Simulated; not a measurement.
# Pt(100) / 3 layers Pd(100) / Pt(100): resistance against film thickness

Wanted: interface resistance and thickness dependence for Pt(100) / 3 layers Pd(100) / Pt(100).

Calculated with an electronic-structure code; plane-wave DFT, PBEsol, PAW files; ballistic transport by layer matching (Landauer), zero bias.

Most raw output is cut from this account.

## (1) Set-up

The cell holds 11 atoms: 8 Pt and 3 Pd. Its edges and angles: a = 2.773 Å, b = 2.773 Å, c = 21.517 Å, α = 86.3°, β = 86.3°, γ = 90.0°. It derives from Pt and Pd. Regions: lead, 8 atoms (8 Pt); films, 3 atoms (3 Pd). The structure is stacked along c, and the current runs across the ab planes.

## (2) With 3 layers

The film is laid into the lead at the lead's in-plane lattice, and the cell closes on the lead's own image. The mesh across the current, 26×26, is finer than the density's, because channels open and close sharply across the zone. Energies from -1 to 1 eV in steps of 0.036 eV cover the slope of the Fermi function at 300 K, so the program can form a conductance.

Contents of input.yaml:

```yaml
crystal:
  lattice:
    - [2.7731313745, 0.0, 0.0]
    - [0.0, 2.7731313745, 0.0]
    - [1.3865656872, 1.3865656872, 21.4270717749]
  atoms:
    - { symbol: Pt, position: [0.9771212322, 0.9771212322, 0.0457575356] }
    - { symbol: Pt, position: [0.4313636966, 0.4313636966, 0.1372726069] }
    - { symbol: Pt, position: [0.8856061609, 0.8856061609, 0.2287876781] }
    - { symbol: Pt, position: [0.3398486253, 0.3398486253, 0.3203027493] }
    - { symbol: Pd, position: [0.7946465717, 0.7946465717, 0.4107068566] }
    - { symbol: Pd, position: [0.25, 0.25, 0.5] }
    - { symbol: Pd, position: [0.7053534283, 0.7053534283, 0.5892931434] }
    - { symbol: Pt, position: [0.1601513747, 0.1601513747, 0.6796972507] }
    - { symbol: Pt, position: [0.6143938391, 0.6143938391, 0.7712123219] }
    - { symbol: Pt, position: [0.0686363034, 0.0686363034, 0.8627273931] }
    - { symbol: Pt, position: [0.5228787678, 0.5228787678, 0.9542424644] }
kpoints:
  mp_grid: { grid: [14, 14, 2] }
hamiltonian:
  xc: pbesol
scf:
  occupations: { method: fermi_dirac, width: 0.1 }
output:
  transmission: { leads: [[0, 1]], kmesh: [26, 26], e_range: [-1.0, 1.0], de: 0.036 }
  write_potential: true
  write_density: true
  volumetric_format: npy
  elf: true
```

Launch:

```sh
> dft run input.yaml --threads 4 --pin off --max-ram 8192MiB --backend cpu --events-out ev --progress --plain --runs-dir out
```

Elapsed: 2.2 min, on 4 threads of AMD EPYC 9R45, shared host; peak memory 1.7 GiB.

This step gave:

```yaml
free_energy: -119790.9168 eV
energy_at_zero_smearing: -119790.6102 eV
fermi_energy: 22.30 eV
cell_area: 7.690 Å²
step_of_the_lead_s_potential: 5.8 meV
ballistic_conductance_of_the_lead: 2.20e15 S/m²
estimated_errors_of_the_lead_s_conductance: 0, 5, 1.5 % (band edges, k-mesh, distance from neutral)
lead_conductance_per_cell: 2.183 G₀
conductance_of_the_junction: 1.70e15 S/m²
junction_conductance_per_cell: 1.684 G₀
estimated_errors_of_the_junction_s_conductance: 0.4, 0.2, 4, 4.3, 2.1 % (energy step, band edges, k-mesh, leads' steps, distance from neutral)
area_resistance_that_the_stack_adds_contact_term_taken_off_spin_by_spin: 0.1347 fΩ m²
```

Per spin. Transmission, zone mean against energy, zero at the Fermi level:

```csv
energy (eV),"transmission, zone mean"
-1.000,1.68
-0.928,1.72
-0.856,1.71
-0.784,1.73
-0.712,1.75
-0.676,1.77
-0.604,1.87
-0.532,1.98
-0.460,2.03
-0.388,2.10
-0.316,2.10
-0.244,2.13
-0.208,2.14
-0.172,2.09
-0.100,2.01
-0.028,1.82
0.008,1.67
0.080,1.29
0.152,1.12
0.224,0.969
0.296,0.911
0.368,0.846
0.440,0.781
0.512,0.715
0.584,0.724
0.656,0.727
0.692,0.721
0.764,0.705
0.836,0.741
0.908,0.757
0.980,0.763
```

Per spin. Table of open channels, zone mean, lead by energy, zero at the Fermi level:

```csv
energy (eV),"open channels, zone mean, lead"
-1.000,1.95
-0.964,1.98
-0.892,1.96
-0.856,1.98
-0.784,1.98
-0.748,1.92
-0.676,1.96
-0.640,1.99
-0.568,2.07
-0.532,2.11
-0.460,2.15
-0.424,2.24
-0.352,2.33
-0.316,2.32
-0.244,2.41
-0.208,2.46
-0.136,2.39
-0.100,2.50
-0.028,2.34
0.008,2.18
0.080,1.71
0.116,1.63
0.188,1.36
0.224,1.32
0.296,1.14
0.332,1.13
0.404,1.03
0.440,1.03
0.512,0.854
0.548,0.865
0.620,0.901
0.656,0.889
0.728,0.859
0.764,0.859
0.836,0.859
0.872,0.859
0.944,0.859
0.980,0.859
```

Transmission over k1 and k2. At 0.0080 eV from the Fermi level.

Ten even steps from '0' (0.00) to '9' (3.21):
```
52006677665549455667766002
00256664400059500044666520
00555534344479744434355550
46655555523378733255555566
86655555543377733455555566
77635555554377734555555367
77445555555366635555555447
76435555555555555555555346
76042455555566655555542406
75043345555566655555433405
35043333555566655553333405
34577776566648466656777754
49998776566689866656778999
34577776566648466656777754
35043333555566655553333405
75043345555566655555433405
76042455555566655555542406
76435555555555555555555346
77445555555366635555555447
77635555554377734555555367
86655555543377733455555566
46655555523378733255555566
00555534344479744434355550
00256664400059500044666520
52006677665549455667766002
85004877777334337777784005
```
Columns: k1 (b1) from -0.5 to 0.462; rows upwards: k2 (b2) from -0.5 to 0.462.

Open channels over k1 and k2. At 0.0080 eV from the Fermi level.

Values, 12 rows by 16 columns, each cell a mean:
```
0.92 1.16 2.28 3.07 3.11 2.50 1.22 1.74 3.29 1.33 1.57 2.88 3.23 2.92 1.66 1.01
1.66 2.58 2.00 2.00 2.24 1.79 1.41 2.62 3.38 1.85 1.47 2.08 2.12 2.00 2.23 2.29
3.88 2.90 2.11 2.00 2.00 2.00 1.63 2.32 3.00 1.71 1.86 2.00 2.00 2.00 2.32 3.34
4.00 2.12 1.94 1.98 2.00 2.00 2.00 2.14 2.23 2.05 2.00 2.00 2.00 1.86 1.95 2.99
2.88 0.84 1.46 1.28 1.88 2.00 2.00 2.00 2.00 2.00 2.00 2.00 1.70 1.08 1.38 1.42
2.36 2.97 3.31 2.85 2.83 2.00 2.00 2.28 3.03 2.11 2.00 2.28 2.87 2.85 3.44 2.86
2.09 1.48 2.38 1.95 2.28 2.00 2.00 2.00 2.28 2.00 2.00 2.14 2.14 1.92 2.31 1.59
3.70 1.24 1.54 1.70 2.00 2.00 2.00 2.00 2.00 2.00 2.00 2.00 1.97 1.40 1.48 2.11
4.00 2.67 2.21 2.00 2.00 2.00 1.95 2.34 2.69 2.02 2.00 2.00 2.00 2.00 2.34 3.32
3.33 2.90 2.00 2.00 2.00 1.86 1.25 2.23 3.00 1.50 1.48 1.98 2.00 2.00 2.23 3.14
0.51 1.93 2.38 2.38 2.40 1.57 1.08 2.31 3.55 1.54 1.08 2.07 2.41 2.38 2.35 1.38
2.27 0.70 1.47 3.53 3.87 3.78 2.70 1.94 2.66 2.02 3.27 3.83 3.86 3.04 0.66 1.11
```
Columns: k1 (b1) from -0.5 to 0.462; rows upwards: k2 (b2) from -0.5 to 0.462.

ELF in the ca plane at fractional y = 0.069, with atoms of Pt within 0.2 Å of it. It is the smooth field of the valence electrons, not physical close to the nuclei.

Ten even steps from '0' (0.16) to '9' (0.68), each cell a mean:
```
38998310001379852101101353100110000001246531
25785210011268842111101454100000001100122211
12332111111235532112111243100000001100122111
11221112221112212234321111001331000001122211
11221112221111111246421000014664100001257531
13442111211112111246421000015775200002489962
36885211111234422234321000014775100002599973
48998310001268742112211121002553100001489962
```
Columns run along c (16.0 Å, from fractional 0.00 to 0.74 of the cell), rows up along a (2.8 Å).

Electrostatic potential energy in the ca plane at fractional y = 0.069, with atoms of Pt within 0.2 Å of it. With pseudopotentials it is smooth inside the atoms' cores, unlike the true potential.

Values in eV, 5 rows by 16 columns, each cell a mean:
```
-17 -28  22  23 -17 -19  23  23   7  12  22  22  20  22   3  12
 13   7  21  21   5   3  20  21  11  14  22  23  18  22  21  23
 22  22  19  16  22  21   9   6  22  22   5  11  22  22   2  15
  6   5  21  19  20  20   7   1  24  23 -10  -4  24  20 -35 -10
-22 -29  22  23  -3  -2  19  17  19  21   3   6  24  20 -35 -13
```
Columns run along c (16.0 Å, from fractional 0.00 to 0.74 of the cell; values clipped at the 3rd and 97th percentile), rows up along a (2.8 Å).

Valence density in the ca plane at fractional y = 0.069, with atoms of Pt within 0.2 Å of it. It is the smooth field of the valence electrons, not physical close to the nuclei.

Ten even steps from '0' (0.16 × 1e0 e/Å³) to '9' (9.89 × 1e0 e/Å³), each cell a mean:
```
04884000000036520000000111000000000000012200
01442000000024410000000121000000000000000000
00110000000001100000000010000000000000000000
00000000000000000001000000000000000000000000
00000000000000000012100000001331000000023200
00110000000000000012100000002662000000158620
02552000000001100001000000001552000000169830
15984000000024310000000000000110000000147620
```
Columns run along c (16.0 Å, from fractional 0.00 to 0.74 of the cell), rows up along a (2.8 Å).

The lead's potential steps by 5.8 meV from period to period, small in itself. The program estimates the junction's conductance to 4 % from the k-mesh, 2.1 % from the leads' distance from neutral and 4.3 % from their steps.

By hand: 1/G − 1/G_lead = 1/1.696 − 1/2.199 = 0.135 fΩ m² with G in 10¹⁵ S/m².

## (3) With 5 layers, k-mesh 14×14×1, film layers 5

The stack now holds 5 film layers; the k-mesh follows the cell, and the energies span -0.27 to 0.27 eV.

System of this step: Pt(100) / 5 layers Pd(100) / Pt(100). The cell holds 13 atoms: 8 Pt and 5 Pd. Cell: a = 2.773 Å, b = 2.773 Å, c = 25.330 Å, α = 86.9°, β = 86.9°, γ = 90.0°. It derives from Pt and Pd. Regions: lead, 8 atoms (8 Pt); films, 5 atoms (5 Pd). The structure is stacked along c, and the current runs across the ab planes.

Contents of input.yaml:

```yaml
crystal:
  lattice:
    - [2.7731313745, 0.0, 0.0]
    - [0.0, 2.7731313745, 0.0]
    - [1.3865656872, 1.3865656872, 25.2536529582]
  atoms:
    - { symbol: Pt, position: [0.9805879569, 0.9805879569, 0.0388240862] }
    - { symbol: Pt, position: [0.4417638707, 0.4417638707, 0.1164722587] }
    - { symbol: Pt, position: [0.9029397844, 0.9029397844, 0.1941204311] }
    - { symbol: Pt, position: [0.3641156982, 0.3641156982, 0.2717686036] }
    - { symbol: Pd, position: [0.8257629241, 0.8257629241, 0.3484741519] }
    - { symbol: Pd, position: [0.287881462, 0.287881462, 0.4242370759] }
    - { symbol: Pd, position: [0.75, 0.75, 0.5] }
    - { symbol: Pd, position: [0.212118538, 0.212118538, 0.5757629241] }
    - { symbol: Pd, position: [0.6742370759, 0.6742370759, 0.6515258481] }
    - { symbol: Pt, position: [0.1358843018, 0.1358843018, 0.7282313964] }
    - { symbol: Pt, position: [0.5970602156, 0.5970602156, 0.8058795689] }
    - { symbol: Pt, position: [0.0582361293, 0.0582361293, 0.8835277413] }
    - { symbol: Pt, position: [0.5194120431, 0.5194120431, 0.9611759138] }
kpoints:
  mp_grid: { grid: [14, 14, 1] }
hamiltonian:
  xc: pbesol
scf:
  occupations: { method: fermi_dirac, width: 0.1 }
output:
  transmission:
    leads: [[0, 1]]
    kmesh: [26, 26]
    e_range: [-0.27, 0.27]
    de: 0.036
  write_potential: true
  write_density: true
  volumetric_format: npy
```

The job ended after 69 s (4 threads; peak memory 1.5 GiB).

Numbers from this step:

```
free energy                                                                : -133604.2734 eV
energy at zero smearing                                                    : -133603.9037 eV
Fermi energy                                                               : 21.91 eV
step of the lead's potential                                               : 5.3 meV
estimated errors of the lead's conductance                                 : 0, 5, 1.2 % (band edges, k-mesh, distance from neutral)
lead conductance per cell                                                  : 2.188 G₀
conductance of the junction                                                : 1.54e15 S/m²
junction conductance per cell                                              : 1.524 G₀
estimated errors of the junction's conductance                             : 0.3, 0.7, 3.3, 4.1, 2 % (energy step, band edges, k-mesh, leads' steps, distance from neutral)
area resistance that the stack adds (contact term taken off, spin by spin) : 0.1977 fΩ m²
```

Per spin. The transmission, zone mean by energy, zero at the Fermi level:

```csv
energy (eV),"transmission, zone mean"
-0.270,2.14
-0.234,2.17
-0.198,2.17
-0.162,2.07
-0.126,1.96
-0.090,1.85
-0.054,1.73
-0.018,1.60
0.018,1.45
0.054,1.28
0.090,1.15
0.126,1.06
0.162,0.958
0.198,0.899
0.234,0.842
0.270,0.797
```

The conductance of the junction is 1.5e15 S/m², 9.5 % under the 1.7e15 S/m² of the last finished run.

## (4) With 6 layers, k-mesh 13×13×1, film layers 6

The stack now holds 6 film layers; the k-mesh follows the cell, and the energies span -0.27 to 0.27 eV.

System of this step: Pt(100) / 6 layers Pd(100) / Pt(100). The cell holds 14 atoms: 8 Pt and 6 Pd. Cell: a = 2.773 Å, b = 2.773 Å, c = 27.167 Å, α = 90.0°, β = 90.0°, γ = 90.0°. It derives from Pt and Pd. Regions: lead, 8 atoms (8 Pt); films, 6 atoms (6 Pd). The structure is stacked along c, and the current runs across the ab planes.

input.yaml, the sections that differ from step 3:

```yaml
crystal:
  lattice:
    - [2.7731313745, 0.0, 0.0]
    - [0.0, 2.7731313745, 0.0]
    - [0.0, 0.0, 27.1669435499]
  atoms:
    - { symbol: Pt, position: [0.0, 0.0, 0.0360898162] }
    - { symbol: Pt, position: [0.5, 0.5, 0.1082694487] }
    - { symbol: Pt, position: [0.0, 0.0, 0.1804490811] }
    - { symbol: Pt, position: [0.5, 0.5, 0.2526287135] }
    - { symbol: Pd, position: [0.0, 0.0, 0.3239321081] }
    - { symbol: Pd, position: [0.5, 0.5, 0.3943592649] }
    - { symbol: Pd, position: [0.0, 0.0, 0.4647864216] }
    - { symbol: Pd, position: [0.5, 0.5, 0.5352135784] }
    - { symbol: Pd, position: [0.0, 0.0, 0.6056407351] }
    - { symbol: Pd, position: [0.5, 0.5, 0.6760678919] }
    - { symbol: Pt, position: [0.0, 0.0, 0.7473712865] }
    - { symbol: Pt, position: [0.5, 0.5, 0.8195509189] }
    - { symbol: Pt, position: [0.0, 0.0, 0.8917305513] }
    - { symbol: Pt, position: [0.5, 0.5, 0.9639101838] }
kpoints:
  mp_grid: { grid: [13, 13, 1] }
# hamiltonian, scf, output: as in step 3
```

Run time: 38 s. Hardware: 4 threads; peak memory 1.3 GiB.

Numbers from this step:

- free energy: -140510.9241 eV
- energy at zero smearing: -140510.5119 eV
- Fermi energy: 21.76 eV
- step of the lead's potential: 7 meV
- estimated errors of the lead's conductance: 0, 5, 1.4 % (band edges, k-mesh, distance from neutral)
- lead conductance per cell: 2.184 G₀
- conductance of the junction: 1.42e15 S/m²
- junction conductance per cell: 1.406 G₀
- estimated errors of the junction's conductance: 0.2, 1.5, 3.4, 1040, 2.4 % (energy step, band edges, k-mesh, leads' steps, distance from neutral)
- area resistance that the stack adds (contact term taken off, spin by spin): 0.2516 fΩ m²

Per spin. Transmission, zone mean against energy, zero at the Fermi level:

```csv
energy (eV),"transmission, zone mean"
-0.270,2.08
-0.234,2.09
-0.198,2.09
-0.162,2.00
-0.126,1.94
-0.090,1.79
-0.054,1.63
-0.018,1.47
0.018,1.33
0.054,1.15
0.090,1.07
0.126,0.983
0.162,0.895
0.198,0.828
0.234,0.787
0.270,0.748
```

The conductance of the junction is 1.4e15 S/m², 7.8 % under the 1.5e15 S/m² of the last finished run. The estimate from the leads' steps, 1040 %, is larger still.

## (5) With 8 layers, k-mesh 13×13×1, film layers 8

The stack now holds 8 film layers; the k-mesh follows the cell, and the energies span -0.27 to 0.27 eV.

System of this step: Pt(100) / 8 layers Pd(100) / Pt(100). The cell holds 16 atoms: 8 Pt and 8 Pd. Cell: a = 2.773 Å, b = 2.773 Å, c = 30.994 Å, α = 90.0°, β = 90.0°, γ = 90.0°. It derives from Pt and Pd. Regions: lead, 8 atoms (8 Pt); films, 8 atoms (8 Pd). The structure is stacked along c, and the current runs across the ab planes.

input.yaml, the sections that differ from step 4:

```yaml
crystal:
  lattice:
    - [2.7731313745, 0.0, 0.0]
    - [0.0, 2.7731313745, 0.0]
    - [0.0, 0.0, 30.9935247332]
  atoms:
    - { symbol: Pt, position: [0.0, 0.0, 0.0316340271] }
    - { symbol: Pt, position: [0.5, 0.5, 0.0949020812] }
    - { symbol: Pt, position: [0.0, 0.0, 0.1581701353] }
    - { symbol: Pt, position: [0.5, 0.5, 0.2214381894] }
    - { symbol: Pd, position: [0.0, 0.0, 0.2839381894] }
    - { symbol: Pd, position: [0.5, 0.5, 0.3456701353] }
    - { symbol: Pd, position: [0.0, 0.0, 0.4074020812] }
    - { symbol: Pd, position: [0.5, 0.5, 0.4691340271] }
    - { symbol: Pd, position: [0.0, 0.0, 0.5308659729] }
    - { symbol: Pd, position: [0.5, 0.5, 0.5925979188] }
    - { symbol: Pd, position: [0.0, 0.0, 0.6543298647] }
    - { symbol: Pd, position: [0.5, 0.5, 0.7160618106] }
    - { symbol: Pt, position: [0.0, 0.0, 0.7785618106] }
    - { symbol: Pt, position: [0.5, 0.5, 0.8418298647] }
    - { symbol: Pt, position: [0.0, 0.0, 0.9050979188] }
    - { symbol: Pt, position: [0.5, 0.5, 0.9683659729] }
# kpoints, hamiltonian, scf, output: as in step 4
```

It took 42 s on 4 threads; peak memory 1.6 GiB; 2.5 min of CPU time.

Numbers from this step:

- free energy: -154324.2766 eV
- energy at zero smearing: -154323.8078 eV
- Fermi energy: 21.51 eV
- estimated errors of the lead's conductance: 0, 5, 1.5 % (band edges, k-mesh, distance from neutral)
- lead conductance per cell: 2.181 G₀
- conductance of the junction: 1.33e15 S/m²
- junction conductance per cell: 1.316 G₀
- estimated errors of the junction's conductance: 0.1, 0.7, 3.5, 417.2, 2.8 % (energy step, band edges, k-mesh, leads' steps, distance from neutral)
- area resistance that the stack adds (contact term taken off, spin by spin): 0.2990 fΩ m²

Per spin. Table of transmission, zone mean by energy, zero at the Fermi level:

```csv
energy (eV),"transmission, zone mean"
-0.270,2.08
-0.234,2.06
-0.198,2.07
-0.162,1.97
-0.126,1.86
-0.090,1.69
-0.054,1.56
-0.018,1.39
0.018,1.22
0.054,1.08
0.090,1.02
0.126,0.952
0.162,0.884
0.198,0.773
0.234,0.753
0.270,0.707
```

The conductance of the junction is 1.3e15 S/m², 6.4 % under the 1.4e15 S/m² of the last finished run, no more than the error estimates, leads' steps apart, of 3.4 and 3.5 % together. The estimate from the leads' steps, 417 %, is larger still.

(Part 1 of 2 ends here.)

[Logs are printed without paths, hosts, clocks, repeated set-up lines and the standing remarks that a program may print on its own settings, such as how far it seeks lower states.]

[Hosts, paths, dates, database ids (printed as entryN), source tags and the programs' standing remarks are cut or masked in the printed files.]
